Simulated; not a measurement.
# Offsets and T(E) for GaP/AlP, part 4 of 4

Wanted: offsets, T(E) and decay with thickness for GaP/AlP. The lead is GaP zinc blende(001) and the layer set into it AlP zinc blende(001), on a common net of side 3.896 Å (+0.0 % and +0.0 % against typed lattice constants near PBE's). Layer spacings come from each crystal relaxed along the normal on that net, and the joins take bond lengths estimated from both crystals. The first steps treat the bulk crystals alone.

PBE DFT, plane waves, PAW files (the session's first sound run).

So far. Step 11 (Aligning the bands): The valence offset is -0.49 eV. Inside the windows the averaged potential varies by 6.0e-4 eV at most, within the program's limit of 0.03 eV. By hand: the valence edge lies +3.365 eV from the mean potential in the first crystal and +2.669 eV in the second, and the means differ by +0.210 eV across the join, so the offset is (+2.669) − (+3.365) + (+0.210) = -0.486 eV. Step 13 (Relaxing the interfaces): The largest force component on a free atom ends at 0.0042 eV/Å.

**14. T(E) with relaxed joins, stack GaP 14 / AlP 12, barrier thickness 16.5 Å**

This step: PBE DFT, plane waves, PAW files; ballistic transmission by layer matching, the first crystal as both leads.

T(E) again on the relaxed positions.

Input file input.yaml:

```yaml
crystal:
  lattice:
    - [3.896, 0.0, 0.0]
    - [0.0, 3.896, 0.0]
    - [1.948, 1.948, 35.7656603787]
  atoms:
    - { symbol: P, position: [0.50008412, 8.39632e-05, -0.0001647045] }
    - { symbol: Ga, position: [0.4807777044, 0.4807788893, 0.0384450557] }
    - { symbol: P, position: [-0.0384494384, 0.4615505616, 0.0768988769] }
    - { symbol: Ga, position: [-0.0576741577, -0.0576741577, 0.1153483154] }
    - { symbol: P, position: [0.423101123, -0.076898877, 0.1537977539] }
    - { symbol: Ga, position: [0.4038764038, 0.4038764038, 0.1922471924] }
    - { symbol: P, position: [-0.1153483154, 0.3846516846, 0.2306966308] }
    - { symbol: Ga, position: [-0.1345730346, -0.1345730346, 0.2691460693] }
    - { symbol: P, position: [0.3462022461, -0.1537977539, 0.3075955078] }
    - { symbol: Ga, position: [0.3269775268, 0.3269775268, 0.3460449463] }
    - { symbol: P, position: [-0.1922471923, 0.3077528077, 0.3844943847] }
    - { symbol: Ga, position: [-0.2114719116, -0.2114719116, 0.4229438232] }
    - { symbol: P, position: [0.2692997129, -0.2307008957, 0.4614002633] }
    - { symbol: Ga, position: [0.2500662852, 0.2500666046, 0.4998650019] }
    - { symbol: P, position: [-0.2692475843, 0.2307520412, 0.5384923944] }
    - { symbol: Al, position: [-0.2884027536, -0.2884030697, 0.5768024785] }
    - { symbol: P, position: [0.1923632199, -0.3076345508, 0.6152693663] }
    - { symbol: Al, position: [0.1731219419, 0.1731223123, 0.6537547536] }
    - { symbol: P, position: [-0.3461213509, 0.153880378, 0.6922407378] }
    - { symbol: Al, position: [-0.3653606632, -0.3653604403, 0.730721569] }
    - { symbol: P, position: [0.1153997682, -0.384598592, 0.7691998519] }
    - { symbol: Al, position: [0.0961627945, 0.0961631044, 0.8076756366] }
    - { symbol: P, position: [-0.4230741127, 0.0769275848, 0.8461485559] }
    - { symbol: Al, position: [-0.44231013, -0.4423095344, 0.8846221123] }
    - { symbol: P, position: [0.0384569075, -0.46154091, 0.9230869839] }
    - { symbol: Al, position: [0.0192331679, 0.0192332111, 0.961537467] }
kpoints:
  mp_grid: { grid: [6, 6, 1] }
scf:
  occupations: { method: fixed }
  max_iter: 120
hamiltonian:
  xc: pbe
output:
  eigenvalues: true
  dos: null
  transmission:
    leads: [[6, 8]]
    kpoints: [[0.0, 0.0]]
    e_range: [-1.5, 3.6]
    de: 0.06
  write_potential: true
  write_density: true
  volumetric_format: npy
checkpoint:
  write: relaxed.run
  compress: false
  write_wavefunctions: false
```

Command:

```console
dft run input.yaml --threads 4 --pin off --max-ram 10240MiB --backend cpu --events-out ev --progress --plain --runs-dir out
```

Numbers of over 12 decimals in the logs are rounded to 6 here.

Log:

```text
Warning: the atoms were moved onto the symmetric positions of the space group found under crystal.symmetry.tolerance 1.0e-5 (fractional; no operation is sought that the atoms, as they stand in a round, miss by more than twice it, and no atom is moved by as much as it), and the run uses the moved positions. Before a round's move an operation carried an atom to 2.03e-5 Å from where it should land, the largest such dist [...]
[...]
Crystal: 26 atoms, lattice volume = 542.880 Å³
Basis set: ecut = 420 eV, 10723 PW (Γ)
Bands: 113, of which v1, the nominal top of the filled ones, is band 87 counted from 1 (86 counted from 0)
Symmetry: 1 space group operations
k-points: 20 of 36 (time reversal used)
[...]
SCF iter   1: F=—  HF=-39543.523326 eV  |F-HF|=—  |Δ(HF+E_count)|=         —  Δρ=1.35e-3  dr2=1.92e-2  ethr=1.77e-3  ⟨swp⟩=6.4  Hψ=8264  notcnv=0  defer=456
[...]
SCF iter   8: F=-39543.518693 eV  HF=-39543.518693 eV  |F-HF|=4.40e-9  |Δ(HF+E_count)|=   2.33e-7  Δρ=1.76e-6  dr2=3.33e-8  ethr=5.75e-11  ⟨swp⟩=15.9  Hψ=13128  notcnv=0
SCF 1 converged in 8 iterations: F = -39543.518693 eV  dr2 = 3.33e-8
[...]
transmission: 12 of 56 steps passed
transmission: 20 of 56 steps passed
[...]
transmission: 56 of 56 steps passed
SCF converged after 8 iterations
Free energy (F): -39543.518693 eV
[...]
Internal energy: -39543.518693 eV  (E = F + TS)
E sigma→0 (E₀):  -39543.518693 eV
Fermi energy:    5.932378 eV
[...]
--- Band table (eV; the first three rows and the last of 20) ---
  k-point 0: bands = [... 83 lower, 5.6417, 5.8741, 5.9324, 5.9324, 7.2752, 7.5039, 7.7129, 7.7167, ... 22 higher]
  k-point 1: bands = [... 83 lower, 5.5635, 5.5898, 5.6054, 5.8432, 7.7725, 7.9526, 8.1190, 8.1932, ... 22 higher]
  k-point 2: bands = [... 83 lower, 5.1448, 5.2557, 5.3866, 5.5033, 7.9612, 8.0524, 8.2655, 8.4348, ... 22 higher]
  k-point 19: bands = [... 83 lower, 3.4514, 3.4626, 3.4968, 3.4970, 7.3698, 7.4069, 7.7430, 7.9026, ... 22 higher]
--- Transmission ---
  basis      : 137 plane waves across, 56 finite elements along
  points     : 1, as listed
[...]
channels       : 0.000000e0 a spin
[...]
slowest decay  : 0.0953 /Å at (0.0000, 0.0000)
  junction   : crystal 0 to crystal 0, 10.31 to 43.33 Å
    transmission   : 0.000000e0 a spin
[...]
```

Wall time 65 s (4 threads of Arm Neoverse V1, shared host); peak memory 1.9 GiB; 4.2 min of CPU time.

This step gave:

| Quantity | Value |
| --- | --- |
| free energy | -39543.5187 eV |
| gap on the k-mesh | 1.343 eV |
| potential step in the lower lead | 0.6 meV |

One spin. Transmission, mean over the listed wavevectors against energy, zero at the highest filled level on the SCF mesh:

| energy (eV) | transmission, mean over the listed wavevectors |
| --- | --- |
| -1.380 | 2.75 |
| -1.200 | 2.87 |
| -1.080 | 2.96 |
| -1.020 | 2.95 |
| -0.780 | 2.62 |
| -0.600 | 2.59 |
| -0.420 | 0.943 |
| -0.180 | 0.169 |
| 0.000 | 0.0543 |
| 0.180 | 0 |
| 0.420 | 0 |
| 0.600 | 0 |
| 0.780 | 0 |
| 1.020 | 0 |
| 1.200 | 0 |
| 1.380 | 0 |
| 1.620 | 0 |
| 1.800 | 0.544 |
| 1.980 | 0.945 |
| 2.220 | 1.62 |
| 2.400 | 1.94 |
| 2.580 | 1.88 |
| 2.820 | 1.76 |
| 3.000 | 0.823 |
| 3.180 | 1.000 |
| 3.420 | 1.000 |
| 3.600 | 2.50 |

At the listed wavevectors the lead's channels close after +0.06 eV and open again at +1.74 eV (grid energies). At +1.94 eV, 0.2 eV over the upper of these grid energies, the mean transmission is 0.78, and at -0.14 eV it is 0.14. In the worse lead the potential repeats within 0.6 meV, which the program lets pass.

**15. Band offsets on the relaxed joins**

This step: Band offsets by the line-up of averaged potentials, PBE DFT, plane waves, PAW files.

The spacings at the joins set the interface dipole, so the alignment is repeated on the relaxed stack.

Input file align.yaml:

```yaml
offset:
  left: { bulk: { run: GaP.run }, window: [6.193, 11.694], period: 2.7503 }
  right: { bulk: { run: AlP.run }, window: [24.075, 29.576], period: 2.7522 }
  interface: { run: relaxed.run, axis: 3 }
```

Command:

```console
dft align-bands align.yaml -- --threads 4 --pin off
```

Log:

```text
valence offset -0.482 eV, conduction offset -0.426 eV (right less left)
[...]
line-up +0.2145 eV
```

Elapsed: 0.08 s, on 4 threads.

This step gave:

```
valence-band offset                            : -0.4821 eV
conduction-band offset                         : -0.4262 eV
line-up of the mean potentials                 : 0.2145 eV
climb of the potential across the left window  : 2.28e-4 eV
climb of the potential across the right window : -0.002600 eV
```

The valence offset is -0.48 eV. Inside the windows the averaged potential varies by 0.0026 eV at most, within the program's limit of 0.03 eV. By hand: the valence edge lies +3.365 eV from the mean potential in the first crystal and +2.669 eV in the second, and the means differ by +0.214 eV across the join, so the offset is (+2.669) − (+3.365) + (+0.214) = -0.482 eV.

**16. The same cell, other settings**

This step: PBE DFT, plane waves, PAW files; ballistic transmission by layer matching, the first crystal as both leads; changed: output.transmission.de = 0.2, output.transmission.e_range = [-2, 2].

System of this step: GaP (14) / AlP (2). The cell holds 16 atoms: 8 P, 7 Ga and 1 Al. Its edges and angles: a = 3.896 Å, b = 3.896 Å, c = 22.005 Å, α = 90.0°, β = 90.0°, γ = 90.0°. Regions: 0: GaP, 14 atoms (7 P and 7 Ga); 1: AlP, 2 atoms (1 P and 1 Al). The structure's axis is c.

This run repeats an earlier one, its twin (the barrier run, GaP 14 / AlP 2), with two settings changed (output.transmission.e_range, output.transmission.de; files written aside). The setting was drawn as a possible misstep, on purpose. Where the input is shown as a difference, that is against the step before, not the twin.

Input file input.yaml:

```yaml
crystal:
  lattice:
    - [3.896, 0.0, 0.0]
    - [0.0, 3.896, 0.0]
    - [0.0, 0.0, 22.004557962]
  atoms:
    - { symbol: P, position: [0.5, 0.0, 0.0] }
    - { symbol: Ga, position: [0.5, 0.5, 0.0624947595] }
    - { symbol: P, position: [0.0, 0.5, 0.124989519] }
    - { symbol: Ga, position: [0.0, 0.0, 0.1874842786] }
    - { symbol: P, position: [0.5, 0.0, 0.2499790381] }
    - { symbol: Ga, position: [0.5, 0.5, 0.3124737976] }
    - { symbol: P, position: [0.0, 0.5, 0.3749685571] }
    - { symbol: Ga, position: [0.0, 0.0, 0.4374633167] }
    - { symbol: P, position: [0.5, 0.0, 0.4999580762] }
    - { symbol: Ga, position: [0.5, 0.5, 0.5624528357] }
    - { symbol: P, position: [0.0, 0.5, 0.6249475952] }
    - { symbol: Ga, position: [0.0, 0.0, 0.6874423547] }
    - { symbol: P, position: [0.5, 0.0, 0.7499371143] }
    - { symbol: Ga, position: [0.5, 0.5, 0.8124318738] }
    - { symbol: P, position: [0.0, 0.5, 0.8753410981] }
    - { symbol: Al, position: [0.0, 0.0, 0.9378786072] }
kpoints:
  mp_grid: { grid: [6, 6, 1] }
scf:
  occupations: { method: fixed }
  max_iter: 120
hamiltonian:
  xc: pbe
output:
  eigenvalues: true
  transmission: { leads: [[6, 8]], kpoints: [[0.0, 0.0]], e_range: [-2, 2], de: 0.2 }
  write_potential: true
  write_density: true
  volumetric_format: npy
```

Command:

```console
dft run input.yaml --threads 4 --pin off --max-ram 10240MiB --backend cpu --events-out ev --progress --plain --runs-dir out
```

Log:

```text
[...]
Crystal: 16 atoms, lattice volume = 334.003 Å³
Basis set: ecut = 420 eV, 6585 PW (Γ)
Bands: 83, of which v1, the nominal top of the filled ones, is band 67 counted from 1 (66 counted from 0)
Symmetry: 4 space group operations
[...]
k-points: 16 of 36
[...]
SCF iter   1: F=—  HF=-33071.318365 eV  |F-HF|=—  |Δ(HF+E_count)|=         —  Δρ=1.33e-3  dr2=1.07e-2  ethr=1.77e-3  ⟨swp⟩=6.0  Hψ=4674  notcnv=0  defer=200
[...]
SCF iter   8: F=-33071.308791 eV  HF=-33071.308791 eV  |F-HF|=2.02e-8  |Δ(HF+E_count)|=   5.48e-8  Δρ=1.87e-6  dr2=3.22e-8  ethr=7.46e-11  ⟨swp⟩=13.8  Hψ=6591  notcnv=0
SCF 1 converged in 8 iterations: F = -33071.308791 eV  dr2 = 3.22e-8
[...]
transmission: 4 of 34 steps passed
transmission: 12 of 34 steps passed
[...]
transmission: 34 of 34 steps passed
SCF converged after 8 iterations
Free energy (F): -33071.308791 eV
[...]
Internal energy: -33071.308791 eV  (E = F + TS)
E sigma→0 (E₀):  -33071.308791 eV
Fermi energy:    6.470045 eV
[...]
--- Band table (eV; the first three rows and the last of 16) ---
  k-point 0: bands = [... 63 lower, 5.9127, 6.4626, 6.4699, 6.4700, 8.0787, 8.1098, 8.2186, 8.2611, ... 12 higher]
  k-point 1: bands = [... 63 lower, 5.9154, 6.0342, 6.0427, 6.3690, 8.4340, 8.6725, 8.7497, 8.8679, ... 12 higher]
  k-point 2: bands = [... 63 lower, 5.4682, 5.7440, 5.8046, 6.0001, 8.5250, 8.6110, 8.6866, 8.8799, ... 12 higher]
  k-point 15: bands = [... 63 lower, 3.9539, 3.9547, 3.9604, 3.9640, 8.1507, 8.1663, 8.2568, 8.4860, ... 12 higher]
--- Transmission ---
  basis      : 137 plane waves across, 34 finite elements along
  points     : 1, as listed
[...]
channels       : 0.000000e0 a spin
[...]
slowest decay  : 0.1001 /Å at (0.0000, 0.0000)
  junction   : crystal 0 to crystal 0, 10.31 to 29.57 Å
    transmission   : 0.000000e0 a spin
[...]
```

Elapsed: 19 s, on 4 threads; peak memory 0.97 GiB.

This number moved little. The mean transmission between -1.50 and +1.98 eV (each run's own grid, so a coarse step samples sharp features differently) is 1.35 against 1.33 in the twin: a change of +1 %.

**17. What came out**

```yaml
valence_band_offset_barrier_less_lead: -0.486 eV
conduction_band_offset_barrier_less_lead: -0.430 eV
valence_band_offset_relaxed_joins: -0.482 eV
conduction_band_offset_relaxed_joins: -0.426 eV
```

On joins as laid the valence offset is -0.49 eV and the conduction offset -0.43 eV. The gaps are staggered (type II): the layer blocks holes and collects electrons. Relaxing the joins leaves the cell's gap unchanged within 5 meV. The offsets join the lowest edges, whatever their valley, so carriers of one wavevector can meet a higher barrier. On relaxed joins the offsets are -0.48 and -0.43 eV, of the same type. A semilocal functional narrows gaps, and that error enters the offsets. The transmission is the mean over the listed wavevectors alone, without spin-orbit coupling.

[Logs are printed without paths, hosts, clocks, repeated set-up lines and the standing remarks that a program may print on its own settings, such as how far it seeks lower states.]

[Hosts, paths, dates, database ids (printed as entryN), source tags and the programs' standing remarks are cut or masked in the printed files.]
